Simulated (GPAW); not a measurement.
Records of electronic-structure calculations.

```cif
data_sns2
_symmetry_space_group_name_H-M 'P 1'
_symmetry_Int_Tables_number 1
_cell_length_a 3.6087
_cell_length_b 3.6087
_cell_length_c 14.2000
_cell_angle_alpha 90.000
_cell_angle_beta 90.000
_cell_angle_gamma 120.000
_cell_volume 160.15
loop_
_atom_site_label
_atom_site_type_symbol
_atom_site_fract_x
_atom_site_fract_y
_atom_site_fract_z
_atom_site_occupancy
Sn1 Sn 0.33333 0.66667 0.50000 1
S2 S 0.66667 0.33333 0.61367 1
S3 S 0.66667 0.33333 0.38633 1
_calc_subject 'SnS2 (2H monolayer): G0W0 with GPAW, start to end'
_calc_method 'DFT, PBE, plane waves, PAW (and 1 further level or step)'
_calc_program 'GPAW 26.7.0'
_calc_settings_of_one_run 'cutoff 550 eV, GPAW PAW setups 1.2.1 data release, 9×9×1 k-mesh'
_calc_cost '4 runs, 5.1 min in all on 4 MPI ranks of Arm Neoverse V1, shared host (the runs of this entry)'
_calc_notes 'Values taken over the cell’s volume include its vacuum. The start is a generated structure, not a measured one. Limits: no spin-orbit coupling. Only 2 of the mesh’s irreducible points were corrected, so a valley elsewhere could overtake. Bands and cutoff are finite, so the gap is not at the basis limit. The miss can reach some tenths of an eV and take either sign; the mesh is an error of its own.'
_calc_pbe_gap '0.80 eV, indirect'
_calc_g0w0_gap_on_the_mesh '2.28 eV'
_calc_g0w0_gap_over_the_zone_rigid_shift '2.21 eV'
_calc_gw_settings '9×9×1 mesh, 120 bands, screening to 48 eV, full frequency, Hilbert transform'
_calc_known_limits 'not at the basis limit; no spin-orbit coupling'
```

[Paths, hosts, dates, memory and timing lines, banners, echoed tables and standing remarks are left out of the program output.]

[Logs are printed without paths, hosts, clocks, repeated set-up lines and the standing remarks that a program may print on its own settings, such as how far it seeks lower states.]

[Runs of the session that timed out or met a known fault of the program may be left out.]

[Hosts, paths, dates, database ids (printed as entryN), source tags and the programs' standing remarks are cut or masked in the printed files.]
